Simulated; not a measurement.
**LiWO2 (built on the sites of a database entry of LiMoO2): relaxing the cell for a phonon run**

Wanted: the relaxed cell of LiWO2 (built on the sites of a database entry of LiMoO2).

Program: an electronic-structure code. Level of theory: DFT PBEsol, scalar-relativistic, plane waves, norm-conserving pseudopotentials. Results are calculated unless marked as measured.

The structure was built from a prototype and need not be the compound's stable phase.

### Step 1. Set-up

It takes space group R-3m (No. 166, trigonal). Conventional cell: a = 2.837 Å, b = 2.837 Å, c = 16.442 Å, α = 90.00°, β = 90.00°, γ = 120.00°. Nearest to Li lie 6 O at 2.10 Å. Nearest to W lie 6 O at 2.17 Å. O has 3 Li at 2.10 Å and 3 W at 2.17 Å nearest. Farther neighbours and most contacts between anions are not listed.

### Step 2. A coarse first look

A quick single point on a coarse mesh tells whether the cell has a gap and how far it is from rest, which sets the k mesh and smearing that follow.

input.yaml

```yaml
crystal:
  lattice:
    - [1.41847, 0.81895, 5.48056]
    - [-1.41847, 0.81895, 5.48056]
    - [0.0, -1.63791, 5.48056]
  atoms:
    - { symbol: Li, position: [0.5, 0.5, 0.5] }
    - { symbol: W, position: [0.0, 0.0, 0.0] }
    - { symbol: O, position: [0.24639321, 0.24639321, 0.24639321] }
    - { symbol: O, position: [0.75360679, 0.75360679, 0.75360679] }
kpoints:
  mp_grid: { grid: [9, 9, 9] }
hamiltonian:
  xc: pbesol
  pseudopotentials: { kind: nc }
scf:
  occupations: { method: gaussian, width: 0.1 }
output:
  forces: true
  stress: true
  eigenvalues: true
```

Command:

```
> dft run input.yaml --threads 8 --pin off --max-ram 14336MiB --backend cpu --events-out ev --progress --plain --runs-dir out
```

Numbers of over 12 decimals in the logs are rounded to 6 here.

The log of the run:

```text
[...]
--- Band table (eV; the first three rows and the last of 85) ---
  k-point 0: bands = [... 11 lower, 10.6379, 10.6379, 11.9732, 13.5659, 13.5659, 16.2516, 16.8996, 16.8996]
  k-point 1: bands = [... 11 lower, 9.8375, 10.4059, 12.1326, 13.3415, 13.9019, 16.5728, 17.0089, 17.0234]
  k-point 2: bands = [... 11 lower, 9.5380, 10.0905, 11.9766, 13.6139, 14.7860, 16.6427, 17.2652, 18.3866]
  k-point 84: bands = [... 11 lower, 9.7145, 10.3195, 12.6968, 13.4214, 13.9162, 16.5445, 17.0191, 17.4171]
[key lines of the parts left out:]
SCF converged after 8 iterations
Free energy (F): -3158.104743 eV
Fermi energy:    13.930185 eV
P = ⅓ Tr σ = -15.9480 GPa (-159.480 kbar)
```

Elapsed: 2.3 s, on 8 threads of Intel Xeon Platinum 8375C at 2.90GHz (Ice Lake), shared host; peak memory 0.63 GiB.

This run has no spin polarisation although its electron count is odd.

This step gave:

```
pressure          : -15.95 GPa
volume per atom   : 9.550 Å³
gap on the k-mesh : 0 eV
```

The coarse mesh shows no gap and a pressure of -15.9 GPa.

### Step 3. Coarse relaxation

A rough relaxation comes first, because large forces or stress need no tight tolerances yet.

Changes to input.yaml since step 2:

```diff
@@ -21 +21,6 @@
   eigenvalues: true
+relax:
+  adjacent_minimum: "off"
+  f_tol: 0.05
+  max_steps: 80
+  cell: { stress_tol: 0.5 }
```

The log of the run:

```text
[...]
Crystal: 4 atoms, lattice volume = 38.199 Å³
Basis set: ecut = 1142.878222 eV, 3355 PW (Γ), FFT grids on a1−a3, a2−a3, a3, exchange–correlation on 64×64×128 points (8 copies of the dense FFT grid, shifted against one another)
Bands: 19, of which v1, the nominal top of the filled ones, is band 15 counted from 1 (14 counted from 0)
Symmetry: 12 space group operations
[...]
cell:  # Å, volume = 35.5388 Å³
    - [1.373839, 0.793185, 5.435514]
    - [-1.373839, 0.793185, 5.435514]
    - [0, -1.586374, 5.435513]
  atoms:
    - { symbol: Li, position: [0.500000, 0.500000, 0.500000] }
    - { symbol: W, position: [0, 0, 0] }
    - { symbol: O, position: [0.246121, 0.246121, 0.246121] }
    - { symbol: O, position: [0.753879, 0.753879, 0.753879] }
[key lines of the parts left out:]
SCF converged after 5 iterations
Free energy (F): -3158.259948 eV
Fermi energy:    15.195328 eV
P = ⅓ Tr σ = -0.1256 GPa (-1.256 kbar)
```

Wall time 12 s (8 threads); peak memory 0.69 GiB; 85 s of CPU time.

The steps of the relaxation:

```csv
step,energy less that of the first step (eV),largest force component (eV/Å),pressure (GPa),volume (Å³)
1,0.0000,0.5591,-15.95,38.20
2,-0.0934,0.0307,4.19,35.33
3,-0.1513,0.2226,-0.94,35.88
4,-0.1551,0.0587,-0.59,35.69
5,-0.1558,0.0001,-0.08,35.54
6*,-0.1552,0.0000,-0.13,35.54
```

Relaxation steps marked * repeat the geometry before them on a plane-wave basis chosen anew for their cell, so energy and pressure can jump there.

Forces are held to the 12 operations that the run works with; a distortion that breaks them can't arise in this run.

```csv
"conventional cell, symmetrised",before,after,change
a (Å),2.837,2.748,-3.1 %
b (Å),2.837,2.748,-3.1 %
c (Å),16.442,16.307,-0.8 %
volume (Å³/atom),9.55,8.88,-7.0 %
```

The relaxed structure:

```xyz
4
Lattice="1.3738 0.7932 5.4355 -1.3738 0.7932 5.4355 0.0000 -1.5864 5.4355" Properties=species:S:1:pos:R:3 pbc="T T T"
Li    0.0000    0.0000    8.1533
W     0.0000    0.0000    0.0000
O     0.0000    0.0000    4.0134
O     0.0000    0.0000   12.2932
```

This step gave:

| Item | Value |
| --- | --- |
| pressure | -0.1256 GPa |
| volume per atom | 8.885 Å³ |

In this step the volume went from 9.55 to 8.88 Å³/atom.

### Step 4. Bringing the structure to rest

The cell and atoms are relaxed, since residual forces and stress would shift the frequencies.

input.yaml

```yaml
crystal:
  lattice:
    - [1.3738391257, 0.7931847361, 5.4355137805]
    - [-1.3738391257, 0.7931847361, 5.4355137805]
    - [0.0, -1.586374431, 5.4355130569]
  atoms:
    - { symbol: Li, position: [0.5, 0.5, 0.5] }
    - { symbol: W, position: [0.0, 0.0, 0.0] }
    - { symbol: O, position: [0.2461213296, 0.2461213296, 0.2461213296] }
    - { symbol: O, position: [0.7538786704, 0.7538786704, 0.7538786704] }
kpoints:
  mp_grid: { grid: [18, 18, 18] }
hamiltonian:
  xc: pbesol
  pseudopotentials: { kind: nc }
scf:
  occupations: { method: gaussian, width: 0.1 }
output:
  forces: true
  stress: true
  eigenvalues: true
  write_density: true
  write_potential: true
  elf: true
  volumetric_format: npy
relax:
  adjacent_minimum: "off"
  f_tol: 0.005
  max_steps: 80
  cell: { stress_tol: 0.05 }
```

The log of the run:

```text
[...]
Crystal: 4 atoms, lattice volume = 35.539 Å³
Basis set: ecut = 1142.878222 eV, 3131 PW (Γ), FFT grids on a1−a2, a2, −a2+a3, exchange–correlation on 64×128×64 points (8 copies of the dense FFT grid, shifted against one another)
Bands: 19, of which v1, the nominal top of the filled ones, is band 15 counted from 1 (14 counted from 0)
Symmetry: 12 space group operations
[...]
k-points: 580 of 5832
[...]
SCF iter   1: F=—  HF=-3158.435242 eV  |F-HF|=—  |Δ(HF+E_count)|=         —  Δρ=6.21e-2  dr2=8.23e-1  ethr=3.10e-3  ⟨swp⟩=6.0  Hψ=53894  notcnv=0
[...]
SCF iter   8: F=-3158.231261 eV  HF=-3158.231261 eV  |F-HF|=4.43e-9  |Δ(HF+E_count)|=   2.06e-7  Δρ=6.61e-6  dr2=4.98e-9  ethr=3.45e-10  ⟨swp⟩=15.2  Hψ=102853  notcnv=0
SCF 1 converged in 8 iterations: F = -3158.231261 eV  dr2 = 4.98e-9
relax step   1: F+E_penalty+E_count = -3158.23126146 eV  Δ(F+E_penalty+E_count) = +0.000e0 eV  max|allowed force component| = 5.084e-2 eV/Å  Δτ_max = 0.0000 Å  P = -0.051 GPa  Ω = 35.539 Å³  (8 SCF iters, dr2 threshold 1.00e-7 eV, accepted)
Crystal: 4 atoms, lattice volume = 35.582 Å³
Basis set: ecut = 1142.878222 eV, 3143 PW (Γ), FFT grids on a1−a2, a2, −a2+a3, exchange–correlation on 64×128×64 points (8 copies of the dense FFT grid, shifted against one another)
[...]
SCF iter   5: F=-3158.231313 eV  HF=-3158.231313 eV  |F-HF|=2.35e-9  |Δ(HF+E_count)|=   7.04e-8  Δρ=2.46e-5  dr2=6.57e-8  ethr=1.38e-9  ⟨swp⟩=12.8  Hψ=101213  notcnv=0
SCF 2 converged in 5 iterations: F = -3158.231313 eV  dr2 = 6.57e-8
relax step   2: F+E_penalty+E_count = -3158.23131325 eV  Δ(F+E_penalty+E_count) = -5.179e-5 eV  max|allowed force component| = 3.917e-2 eV/Å  Δτ_max = 0.0007 Å  P = -0.312 GPa  Ω = 35.582 Å³  energy of the carried Pulay correction = -1.910e-5 eV  (5 SCF iters, dr2 threshold 4.00e-7 eV, accepted)
Crystal: 4 atoms, lattice volume = 35.546 Å³
[...]
SCF iter   4: F=-3158.231774 eV  HF=-3158.231774 eV  |F-HF|=8.27e-8  |Δ(HF+E_count)|=   2.35e-6  Δρ=5.30e-5  dr2=3.16e-7  ethr=1.38e-9  ⟨swp⟩=11.3  Hψ=103834  notcnv=0
SCF 3 converged in 4 iterations: F = -3158.231774 eV  dr2 = 3.16e-7
relax step   3: F+E_penalty+E_count = -3158.23177402 eV  Δ(F+E_penalty+E_count) = -4.608e-4 eV  max|allowed force component| = 1.813e-3 eV/Å  Δτ_max = 0.0004 Å  P = -0.079 GPa  Ω = 35.546 Å³  energy of the carried Pulay correction = -3.110e-6 eV  (4 SCF iters, dr2 threshold 4.00e-7 eV, accepted)
[...]
relax step   4: F+E_penalty+E_count = -3158.23178609 eV  Δ(F+E_penalty+E_count) = -1.206e-5 eV  max|allowed force component| = 8.882e-4 eV/Å  Δτ_max = 0.0003 Å  P = -0.005 GPa  Ω = 35.530 Å³  energy of the carried Pulay correction = +3.735e-6 eV  (4 SCF iters, dr2 threshold 1.80e-8 eV, accepted)
[...]
SCF iter   1: F=—  HF=-3158.231615 eV  |F-HF|=—  |Δ(HF+E_count)|=         —  Δρ=9.78e-6  dr2=8.26e-9  ethr=1.87e-7  ⟨swp⟩=4.5  Hψ=97253  notcnv=0
eigensolver tolerance schedule: the retry pair's looser diagonalisation over-reported the residual by 6569.52 of it (diagonalisation noise at 0.66 of the residual, at the tolerance the schedule requests for it); recorded, not acted on — ethr = c·dr2/N_el stays at c = 1.0e-1
SCF iter   2: F=—  HF=-3158.231783 eV  |F-HF|=—  |Δ(HF+E_count)|=   1.68e-4  Δρ=6.31e-6  dr2=6.44e-9  ethr=2.85e-11  ⟨swp⟩=4.2  Hψ=32160  notcnv=0
[...]
SCF iter   6: F=-3158.231783 eV  HF=-3158.231783 eV  |F-HF|=6.37e-12  |Δ(HF+E_count)|=  3.27e-11  Δρ=1.90e-7  dr2=8.76e-12  ethr=1.00e-12  ⟨swp⟩=6.2  Hψ=64588  notcnv=0
SCF 5 converged in 6 iterations: F = -3158.231783 eV  dr2 = 8.76e-12
relax step   5: F+E_penalty+E_count = -3158.23178327 eV  Δ(F+E_penalty+E_count) = +2.818e-6 eV  max|allowed force component| = 8.813e-4 eV/Å  Δτ_max = 0.0000 Å  P = -0.005 GPa  Ω = 35.530 Å³  stress off target by 9.05e-3 GPa  SCF on the basis re-selected at this cell (its energy is not comparable with the rows above)  (6 SCF iters)
[...]
SCF converged after 6 iterations
Free energy (F): -3158.231783 eV
[...]
Internal energy: -3158.226978 eV  (E = F + TS)
E sigma→0 (E₀):  -3158.229380 eV
Entropy (-TS):   -0.004806 eV (-1.201 meV/atom)
Fermi energy:    15.251046 eV
[...]
--- Forces (eV/Å), atoms counted from 1 ---
  atom   1  Li     0.00000000     0.00000000     0.00000000
  atom   2  W     -0.00000000     0.00000000    -0.00000000
  atom   3  O      0.00000000     0.00000000    -0.00088133
  atom   4  O      0.00000000    -0.00000000     0.00088133
  max |Σ_I F_I| component: 1.97e-31 eV/Å
--- Stress (GPa, compression-positive) ---
       -0.003001      -0.000000       0.000000
       -0.000000      -0.003001       0.000000
        0.000000       0.000000      -0.009045
  P = ⅓ Tr σ = -0.0050 GPa (-0.050 kbar)
--- Band table (eV; the first three rows and the last of 580) ---
  k-point 0: bands = [... 11 lower, 11.8986, 11.8986, 12.9136, 14.8686, 14.8686, 18.2404, 18.5114, 18.5114]
  k-point 1: bands = [... 11 lower, 11.6487, 11.8238, 12.9697, 14.7849, 14.9653, 18.3654, 18.4776, 18.5431]
  k-point 2: bands = [... 11 lower, 11.0176, 11.6408, 13.1025, 14.5925, 15.2379, 18.2429, 18.6321, 18.9585]
  k-point 579: bands = [... 11 lower, 11.8299, 11.8299, 13.7079, 14.9088, 14.9088, 18.4731, 18.4731, 18.6269]
--- Relaxed structure (4 steps of the walk, 4 accepted, 1 SCFs on fresh bases) ---
[...]
cell:  # Å, volume = 35.5303 Å³
    - [1.375666, 0.794240, 5.419785]
    - [-1.375666, 0.794240, 5.419785]
    - [0, -1.588484, 5.419784]
  atoms:
    - { symbol: Li, position: [0.500000, 0.500000, 0.5] }
    - { symbol: W, position: [0, 0, 0] }
    - { symbol: O, position: [0.246120, 0.246120, 0.246120] }
    - { symbol: O, position: [0.753880, 0.753880, 0.753880] }
```

It took 59 s on 8 threads; peak memory 1.5 GiB.

Step by step:

```csv
step,energy less that of the first step (eV),largest force component (eV/Å),pressure (GPa),volume (Å³)
1,0.0000,0.0508,-0.05,35.54
2,-0.0001,0.0392,-0.31,35.58
3,-0.0005,0.0018,-0.08,35.55
4,-0.0005,0.0009,0.00,35.53
5*,-0.0005,0.0009,-0.01,35.53
```

Relaxation steps marked * repeat the geometry before them on a plane-wave basis chosen anew for their cell, so energy and pressure can jump there.

The run keeps the 12 symmetry operations that it works with, so distortions that break them were not tested.

```csv
"conventional cell, symmetrised",before,after,change
a (Å),2.748,2.751,+0.1 %
b (Å),2.748,2.751,+0.1 %
c (Å),16.307,16.259,-0.3 %
volume (Å³/atom),8.88,8.88,-0.0 %
```

This step gave:

| Quantity | Value |
| --- | --- |
| pressure | -0.005016 GPa |
| volume per atom | 8.883 Å³ |

Valence density in the ac plane of the conventional cell at fractional y = 0.333, with atoms of Li and W and O within 0.2 Å of it. It is the smooth field of the valence electrons, not physical close to the nuclei.

Values in units of 1e0 e/Å³, 24 rows by 14 columns, each cell a mean:
```
0.7 0.9 1.0 0.9 0.8 0.6 0.4 0.3 0.3 0.3 0.3 0.3 0.4 0.5
0.5 0.6 0.7 0.7 0.6 0.4 0.3 0.2 0.1 0.1 0.1 0.2 0.2 0.3
0.3 0.5 0.5 0.5 0.4 0.3 0.2 0.1 0.1 0.1 0.1 0.1 0.1 0.2
0.1 0.1 0.1 0.1 0.1 0.1 0.2 0.9 4.0 7.7 5.9 1.7 0.3 0.1
0.1 0.2 0.2 0.2 0.1 0.1 0.2 0.5 2.0 3.7 2.9 0.9 0.2 0.1
0.4 0.6 0.7 0.6 0.5 0.3 0.2 0.1 0.1 0.1 0.1 0.1 0.2 0.3
0.5 0.6 0.7 0.7 0.5 0.4 0.3 0.2 0.2 0.2 0.2 0.2 0.2 0.3
0.9 1.1 1.3 1.2 1.0 0.7 0.5 0.4 0.3 0.3 0.3 0.4 0.4 0.6
0.7 0.9 1.1 1.0 0.8 0.6 0.5 0.5 0.6 0.6 0.6 0.5 0.5 0.5
0.4 0.3 0.2 0.3 0.4 0.6 1.2 2.8 4.1 4.2 4.2 3.4 1.8 0.9
0.3 0.2 0.1 0.1 0.2 0.5 1.0 2.5 3.9 4.2 4.1 3.1 1.6 0.7
0.1 0.1 0.1 0.1 0.1 0.1 0.2 0.2 0.3 0.4 0.4 0.3 0.2 0.1
0.1 0.2 0.2 0.2 0.1 0.1 0.1 0.1 0.1 0.1 0.1 0.1 0.1 0.1
0.4 0.5 0.6 0.6 0.5 0.3 0.2 0.2 0.1 0.1 0.1 0.2 0.2 0.3
0.5 0.5 0.5 0.5 0.5 0.5 0.5 0.8 1.1 1.3 1.2 0.9 0.6 0.5
0.7 0.5 0.4 0.4 0.6 1.2 2.7 4.7 4.4 3.5 3.9 4.7 3.7 1.9
0.6 0.4 0.4 0.4 0.5 0.9 2.0 3.7 4.2 4.1 4.2 4.0 2.8 1.4
0.5 0.6 0.6 0.6 0.5 0.4 0.4 0.4 0.5 0.6 0.6 0.5 0.4 0.4
0.3 0.5 0.5 0.5 0.4 0.3 0.2 0.1 0.1 0.1 0.1 0.1 0.2 0.2
0.1 0.1 0.1 0.1 0.1 0.1 0.1 0.1 0.1 0.1 0.1 0.1 0.1 0.1
0.1 0.1 0.1 0.1 0.1 0.2 0.3 0.5 0.7 0.8 0.7 0.5 0.3 0.2
0.4 0.2 0.1 0.2 0.3 0.6 1.3 3.3 4.9 4.8 5.0 4.1 2.1 0.9
0.4 0.4 0.3 0.3 0.4 0.6 0.9 1.9 2.9 3.4 3.2 2.3 1.3 0.7
0.9 1.2 1.4 1.3 1.0 0.7 0.5 0.4 0.4 0.4 0.4 0.4 0.5 0.6
```
Columns run along a (2.8 Å), rows up along c (16.3 Å), edges of the conventional cell, whose origin can differ from the input's. Atoms in or near the plane, at fractional coordinates: Li at (0.67, 0.83), W at (0.67, 0.33), O at (0.67, 0.58), O at (0.67, 0.09).

[end of part 1 of 2]

[Logs are printed without paths, hosts, clocks, repeated set-up lines and the standing remarks that a program may print on its own settings, such as how far it seeks lower states.]

[Hosts, paths, dates, database ids (printed as entryN), source tags and the programs' standing remarks are cut or masked in the printed files.]
